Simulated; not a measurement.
## Stack of 1T-ZnBr2 under 1T-ZrSSe, upper layer turned by 180° in a perpendicular field

Aim: how the stack of 1T-ZnBr2 under 1T-ZrSSe, upper layer turned by 180° screens a field along its normal, and what the field does to its bands. A positive field points along +c.

Main program and level: unnamed code; plane-wave DFT, PBE-D3(BJ), built-in PAW.

Most raw output is cut from this account.

## (1) Starting point

The cell holds 6 atoms: 2 Br, 1 Zn, 1 Se, 1 Zr and 1 S. Its edges and angles: a = 3.527 Å, b = 3.527 Å, c = 49.579 Å, α = 90.0°, β = 90.0°, γ = 120.0°. Regions: layer 1: 1T-ZnBr2, 3 atoms (2 Br and 1 Zn); layer 2: 1T-ZrSSe, 3 atoms (1 Se, 1 Zr and 1 S). Vacuum lies along c.

## (2) Relaxing the slab

The starting cell is a guess, so the in-plane lattice and the atoms are relaxed first, with the slab cut off from its images along the normal.

input.yaml reads:

```yaml
crystal:
  lattice:
    - [3.527297, 0.0, 0.0]
    - [-1.7636485, 3.0547288087, 0.0]
    - [0.0, 0.0, 49.5788905499]
  atoms:
    - { symbol: Br, position: [0.6666666667, 0.3333333333, 0.4064229711] }
    - { symbol: Zn, position: [0.0, 0.0, 0.4349293852] }
    - { symbol: Br, position: [0.3333333333, 0.6666666667, 0.4634357993] }
    - { symbol: Se, position: [0.6666666667, 0.3333333333, 0.526970904] }
    - { symbol: Zr, position: [0.3333333333, 0.6666666667, 0.5627659914] }
    - { symbol: S, position: [0.0, 0.0, 0.5935770289] }
  periodic: [true, true, false]
kpoints:
  mp_grid: { grid: [12, 12, 1] }
hamiltonian:
  xc: pbe
  dispersion: d3bj
scf:
  occupations: { method: fermi_dirac, width: 0.05 }
  convergence: { dr2_threshold: 1.0e-09 }
relax:
  f_tol: 0.004
  max_steps: 90
  cell: {}
output:
  write_potential: true
  write_density: true
  volumetric_format: npy
```

Started as:

```
> dft run input.yaml --threads 4 --pin off --max-ram 6144MiB --backend cpu --events-out ev --progress --plain --runs-dir out
```

It took 5 min on 4 threads of Intel Xeon at 2.50GHz (Skylake/Cascade Lake), shared host; peak memory 1.2 GiB; 13 min of CPU time.

Step by step:

| step | energy less that of the first step (eV) | largest force component (eV/Å) | volume (Å³) |
| --- | --- | --- | --- |
| 1 | 0.0000 | 1.4607 | 534.21 |
| 2 | -0.4631 | 1.0004 | 576.29 |
| 3 | -0.5358 | 0.1485 | 587.69 |
| 4 | -0.5351 | 0.1025 | 594.60 |
| 5 | -0.5388 | 0.1053 | 590.78 |
| 6 | -0.5403 | 0.0110 | 592.79 |
| 7 | -0.5403 | 0.0015 | 592.93 |
| 8* | -0.5437 | 0.0027 | 592.93 |

Relaxation steps marked * repeat the geometry before them on a plane-wave basis chosen anew for their cell, so energy and pressure can jump there. Relaxation step 4 was tried and not accepted.

The run keeps the 6 symmetry operations that it works with, so distortions that break them were not tested.

| cell as run | before | after | change |
| --- | --- | --- | --- |
| a (Å) | 3.527 | 3.716 | +5.4 % |
| b (Å) | 3.527 | 3.716 | +5.4 % |

The atoms that moved most (Å, along periodic axes as changes of fractional coordinates times the final cell, across vacuum about the mean position):

| atom | dx | dy | dz | length |
| --- | --- | --- | --- | --- |
| S6 | 0.000 | 0.000 | -0.149 | 0.149 |
| Se4 | 0.000 | 0.000 | 0.122 | 0.122 |
| Br3 | 0.000 | 0.000 | 0.099 | 0.099 |
| Br1 | 0.000 | 0.000 | -0.073 | 0.073 |
| Zn2 | 0.000 | 0.000 | 0.016 | 0.016 |
| Zr5 | 0.000 | 0.000 | -0.015 | 0.015 |

Final coordinates:

```xyz
6
Lattice="3.7161 0.0000 0.0000 -1.8581 3.2182 0.0000 0.0000 0.0000 49.5789" Properties=species:S:1:pos:R:3
Br    1.8581    1.0727   20.0766
Zn    0.0000    0.0000   21.5793
Br    0.0000    2.1455   23.0760
Se    1.8581    1.0727   26.2484
Zr    0.0000    2.1455   27.8867
S     0.0000    0.0000   29.2798
```

The lattice constant a goes from 3.527 to 3.716 Å.

## (3) Single point, field 0, start network

A sawtooth potential applies the field, turning back in the middle of the vacuum. With the dipole correction the typed value is the field outside the slab. The induced dipole is small, so the SCF threshold is tight.

The cell differs from the one that the last finished run ended in (c 49.579 → 27.203 Å).

input.yaml reads:

```yaml
crystal:
  lattice:
    - [3.7161100574, 0.0, 0.0]
    - [-1.8580550287, 3.218245713, 0.0]
    - [0.0, 0.0, 27.2031253143]
  atoms:
    - { symbol: Br, position: [0.6666666667, 0.3333333333, 0.3308443385] }
    - { symbol: Zn, position: [0.0, 0.0, 0.3860820452] }
    - { symbol: Br, position: [0.3333333333, 0.6666666667, 0.4411034445] }
    - { symbol: Se, position: [0.6666666667, 0.3333333333, 0.5577201112] }
    - { symbol: Zr, position: [0.3333333333, 0.6666666667, 0.6179446566] }
    - { symbol: S, position: [0.0, 0.0, 0.6691556615] }
kpoints:
  mp_grid: { grid: [18, 18, 1] }
  band_path:
    path: [[0, 0, 0], [0.5, 0, 0], [0.33333333, 0.33333333, 0], [0, 0, 0]]
    npoints: 16
hamiltonian:
  xc: pbe
  dispersion: d3bj
scf:
  occupations: { method: fermi_dirac, width: 0.02585 }
  convergence: { dr2_threshold: 1.0e-10 }
efield:
  axis: 3
  dipole_correction: true
  ramp_position: 0.97
  ramp_width: 0.06
  amplitude: 0
output:
  dos: { projected: true, e_range: [-6, 5] }
  write_potential: true
  write_density: true
  volumetric_format: npy
  elf: true
```

Wall time 58 s (4 threads); peak memory 0.96 GiB; 2.8 min of CPU time.

This step gave:

- dipole along the normal: -0.001305 e·Å
- gap along the path: 0.6867 eV
- smallest direct gap along the path: 1.270 eV
- ionisation energy, upper face: 5.827 eV
- electron affinity, upper face: 5.141 eV
- gap, the smaller of path and mesh: 0.6867 eV

Running mean over a fixed 2.7 Å (it still follows the layers) of the planar mean; the ramp of the sawtooth is left out. The electron's electrostatic potential energy less the Fermi level by z:

| z (Å) | electron's electrostatic potential energy less the Fermi level (eV) |
| --- | --- |
| 4 | 5.48 |
| 5 | 5.48 |
| 6 | 5.45 |
| 7 | 4.77 |
| 8 | 0.0448 |
| 9 | -3.66 |
| 10 | -5.75 |
| 11 | -5.78 |
| 12 | -3.73 |
| 13 | -0.431 |
| 14 | 1.73 |
| 15 | -1.44 |
| 16 | -6.84 |
| 17 | -8.28 |
| 18 | -5.50 |
| 19 | 0.402 |
| 20 | 4.42 |
| 21 | 5.45 |
| 22 | 5.50 |
| 23 | 5.50 |
| 24 | 5.50 |

The density of states has structure finer than the step of the table below, so its rows give means over 0.25 eV, whole bins alone (the curve runs from -6 to 2.35 eV). Peaks (eV: height): -5.200: 17.3, -3.600: 12.7, -2.990: 29.2, -2.770: 17.0, -2.060: 14.0, -2.000: 19.7, -1.810: 12.6.

The density of states by energy, zero at the Fermi level of the run, which the smearing sets inside the gap; means over each step:

energy (eV), density of states (states/eV a cell) and a bar:
```
    -5.75        0.8 ###
    -5.50        4.4 ##############
    -5.25        3.8 ############
    -5.00        0.6 ##
    -4.75        2.3 ########
    -4.50        3.6 ###########
    -4.25        4.3 ##############
    -4.00        4.0 #############
    -3.75        7.2 #######################
    -3.50        5.6 ##################
    -3.25        6.7 ######################
    -3.00        9.3 ##############################
    -2.75        7.5 ########################
    -2.50        4.4 ##############
    -2.25        4.9 ################
    -2.00        8.9 #############################
    -1.75        9.2 ##############################
    -1.50        5.1 #################
    -1.25        2.6 #########
    -1.00        2.8 #########
    -0.75        0.5 ##
    -0.50        0.3 #
    -0.25        0.0 
     0.00        0.0 
     0.25        0.0 
     0.50        1.2 ####
     0.75        1.6 #####
     1.00        2.7 #########
     1.25        2.1 #######
     1.50        1.4 ####
     1.75        1.4 ####
     2.00        2.6 ########
```

Projected DOS per atom over height of the atomic layer and energy from the Fermi level. Layers: Br Zn Br Se Zr S from below.

Ten even steps from '0' (0.00 states/eV) to '9' (2.80 states/eV), each cell a mean:
```
010170
000040
000040
000070
000030
000000
000000
000000
000301
000512
606713
909411
404212
504435
505259
404435
202334
203224
202111
101000
454000
000000
```
Columns: height of the atomic layer (Å) from 9 to 18.2 (not evenly spaced); rows upwards: energy from the Fermi level (eV) from -5.96 to 2.32.

The electronic bands at the labelled points (eV, zero at the Fermi level of the run, which the smearing sets inside the gap):

| point | band 27 | band 28 | band 29 | band 30 | band 31 | band 32 | band 33 | band 34 |
| --- | --- | --- | --- | --- | --- | --- | --- | --- |
| Γ | -1.48 | -1.28 | -0.33 | -0.33 | 0.94 | 0.94 | 1.70 | 2.36 |
| halfway | -2.09 | -1.56 | -1.22 | -1.05 | 0.73 | 2.09 | 2.39 | 2.92 |
| M | -2.00 | -1.81 | -1.72 | -1.34 | 0.36 | 2.03 | 2.56 | 2.87 |
| halfway | -2.30 | -2.16 | -2.00 | -1.75 | 1.07 | 2.40 | 2.56 | 2.65 |
| K | -2.49 | -2.48 | -2.01 | -1.94 | 1.69 | 2.17 | 2.38 | 2.82 |
| halfway | -2.15 | -1.91 | -1.77 | -1.09 | 1.26 | 1.68 | 2.70 | 3.06 |
| Γ | -1.48 | -1.28 | -0.33 | -0.33 | 0.94 | 0.94 | 1.70 | 2.36 |

ELF in the ca plane at fractional y = 0.000, with atoms of Zn and S within 0.2 Å of it. It is the smooth field of the valence electrons, not physical close to the nuclei.

Ten even steps from '0' (0.00) to '9' (0.89), each cell a mean:
```
11000111000000000001478526998520000000000000
11111122210000122211268989997410000000000000
42111246541002466531126899864200000000000000
74212578863004788741111455421000000000000000
86212689874015888852110111000000000000000000
85212588873005788842111232110000000000000000
63111367752003677741113687642100000000000000
31111134320001244421147999985310000000000000
11000111000000011111378768997520000000000000
11000110000000000001588305998520000000000000
```
Columns run along c (16.0 Å, from fractional 0.35 to 0.94 of the cell), rows up along a (3.7 Å). Atoms in or near the plane, at fractional coordinates: Zn at (0.39, 0.00), S at (0.67, 0.00).

Valence density in the ca plane at fractional y = 0.000, with atoms of Zn and S within 0.2 Å of it. It is the smooth field of the valence electrons, not physical close to the nuclei.

Ten steps, logarithmic in the rise over the least value, from '0' (0 e/Å³) to '9' (27 e/Å³), each cell a mean:
```
00000000000158841000000000000001233232100000
00000000000124421000000000000001123332000000
00000000011111111110000000111101112211000000
00000000111110011111000001111111111100000000
00000000121110011211000001222111100000000000
00000000111110011111000001121111110000000000
00000000111111111111000001111111111110000000
00000000001112211100000000000001122221000000
00000000000136631000000000000001233332100000
00000000000269952000000000000001232133100000
```
Columns run along c (16.0 Å, from fractional 0.21 to 0.79 of the cell), rows up along a (3.7 Å). Atoms in or near the plane, at fractional coordinates: Zn at (0.39, 0.00), S at (0.67, 0.00).

Electrostatic potential energy in the ca plane at fractional y = 0.000, with atoms of Zn and S within 0.2 Å of it. With pseudopotentials it is smooth inside the atoms' cores, unlike the true potential.

Ten even steps from '0' (-34 eV) to '9' (6 eV), each cell a mean:
```
99999999998500016899999999999998720004899999
99999999998741147999999999999988852137999999
99999999998887788899999999988887887789999999
99999999888888888888999998888776788999999999
99999999888899998888999998777765678999999999
99999999888899998888999998878766678999999999
99999999988888888889999999888877788899999999
99999999999864468999999999999888875468999999
99999999998620027899999999999998830016999999
99999999998500005899999999999999710103899999
```
Columns run along c (16.0 Å, from fractional 0.21 to 0.79 of the cell; values clipped at the 3rd and 97th percentile), rows up along a (3.7 Å). Atoms in or near the plane, at fractional coordinates: Zn at (0.39, 0.00), S at (0.67, 0.00).

The gap is 0.69 eV, with the valence edge 5.83 eV and the conduction edge 5.14 eV under the upper vacuum level.

## (4) Single point, field 0.1 V/Å

input.yaml: that of step 3 with these lines changed.

```diff
@@ -26,7 +26,6 @@
   dipole_correction: true
-  ramp_position: 0.97
-  ramp_width: 0.06
-  amplitude: 0
+  ramp_position: 0.954
+  ramp_width: 0.0864
+  amplitude: 0.1
 output:
-  dos: { projected: true, e_range: [-6, 5] }
   write_potential: true
@@ -34,2 +33 @@
   volumetric_format: npy
-  elf: true
```

Elapsed: 61 s, on 4 threads; peak memory 0.95 GiB.

The dipole is 0.0622 e·Å, 0.0635 e·Å from its value without field, and the gap 0.691 eV.

## (5) Single point, field -0.1 V/Å

input.yaml: that of step 4 with these lines changed.

```diff
@@ -28,3 +28,3 @@
   ramp_width: 0.0864
-  amplitude: 0.1
+  amplitude: -0.1
 output:
```

Wall time 60 s (4 threads); peak memory 0.94 GiB.

The dipole is -0.0649 e·Å, -0.0636 e·Å from its value without field, and the gap 0.682 eV.

## (6) Response, atoms held

This step: plane-wave DFT, PBE-D3(BJ), built-in PAW; response to a field along the normal, atoms held.

The dipoles give the slope, and the difference of two potentials shows where the field is screened.

Numbers from this step:

| Property | Result |
| --- | --- |
| equivalent conductor thickness p/(ε₀AE) | 9.617 Å |
| distance between the outer atoms | 9.203 Å |

Table of dipole of the cell by applied field:

| applied field (V/Å) | dipole of the cell (e·Å) |
| --- | --- |
| -0.1000 | -0.0649 |
| 0.0000 | -0.00130 |
| 0.1000 | 0.0622 |

Local field over the applied field, running mean. From the potentials at -0.1 and 0.1 V/Å; running mean over 2.8 Å. Table of local field over applied field by z:

| z (Å) | local field over applied field |
| --- | --- |
| 5 | 0.997 |
| 6 | 0.969 |
| 7 | 0.811 |
| 8 | 0.507 |
| 9 | 0.243 |
| 10 | 0.148 |
| 11 | 0.146 |
| 12 | 0.219 |
| 13 | 0.343 |
| 14 | 0.345 |
| 15 | 0.191 |
| 16 | 0.0634 |
| 17 | 0.0574 |
| 18 | 0.174 |
| 19 | 0.451 |
| 20 | 0.769 |
| 21 | 0.958 |
| 22 | 0.995 |
| 23 | 1.000 |

Electrons, planar mean, per unit field. Induced electron density against z:

z (Å), induced electron density (e/Å³ per V/Å) and a bar from the least value:
```
      4.5    0.00000 ###############
      5.0    0.00001 ###############
      5.5    0.00003 ###############
      6.0    0.00011 ################
      6.5    0.00034 #################
      7.0    0.00095 ###################
      7.5    0.00228 #########################
      8.0    0.00360 ##############################
      8.5    0.00209 ########################
      9.0    0.00085 ###################
      9.5   -0.00032 ##############
     10.0   -0.00140 #########
     10.5    0.00000 ###############
     11.0    0.00138 #####################
     11.5    0.00039 #################
     12.0   -0.00078 ############
     12.5   -0.00190 #######
     13.0   -0.00261 #####
     13.5   -0.00037 ##############
     14.0    0.00223 ########################
     14.5    0.00263 ##########################
     15.0    0.00092 ###################
     15.5    0.00051 #################
     16.0   -0.00026 ##############
     16.5   -0.00058 #############
     17.0    0.00025 ################
     17.5    0.00015 ################
     18.0   -0.00054 #############
     18.5   -0.00157 #########
     19.0   -0.00372 
     19.5   -0.00279 ####
     20.0   -0.00125 ##########
     20.5   -0.00046 #############
     21.0   -0.00015 ###############
     21.5   -0.00005 ###############
     22.0   -0.00001 ###############
     22.5    0.00000 ###############
     23.0    0.00000 ###############
```

The smaller of the gaps on the path and on the k-mesh, counted as 0 under 0.03 eV. Table of gap by applied field:

| applied field (V/Å) | gap (eV) |
| --- | --- |
| -0.1000 | 0.682 |
| 0.0000 | 0.687 |
| 0.1000 | 0.691 |

By hand: between -0.1 and 0.1 V/Å the dipole changes by 0.1271 e·Å, a slope of 0.6356 e·Å²/V. A perfect conductor of thickness t has p = ε₀AEt, so t = 180.95 × 0.6356 / 11.959 = 9.62 Å (e/ε₀ = 180.95 V·Å, A in Å²).

The induced dipole is that of a conductor 9.62 Å thick.

## (7) Results

```yaml
gap_without_field: 0.687 eV
ionisation_energy_upper_face: 5.83 eV
electron_affinity_upper_face: 5.14 eV
equivalent_conductor_thickness_atoms_held: 9.62 Å
```

In words: The induced dipole equals that of a perfect conductor 9.62 Å thick, while the outer atoms lie 9.20 Å apart; an out-of-plane ε follows only once a thickness t is chosen, by 1 − 1/ε = 9.62 Å / t. The gap stays within 0.01 eV of 0.69 eV over the fields run, up to 0.1 V/Å in size. Semilocal functionals give gaps that are too small, and excitons are not included. Spin-orbit coupling is left out.

[Logs are printed without paths, hosts, clocks, repeated set-up lines and the standing remarks that a program may print on its own settings, such as how far it seeks lower states.]

[Hosts, paths, dates, database ids (printed as entryN), source tags and the programs' standing remarks are cut or masked in the printed files.]

[Maps of the electrostatic potential energy from the program leave out the sawtooth potential of an applied field or a dipole correction, so their vacuum need not be flat; planar profiles and work functions include it.]

[The density of states shown here was stored with 400 of the rows of the run's finer table, so its peaks can read low, often by over a quarter, or be missed, and its means over a window can be off by a tenth or more.]
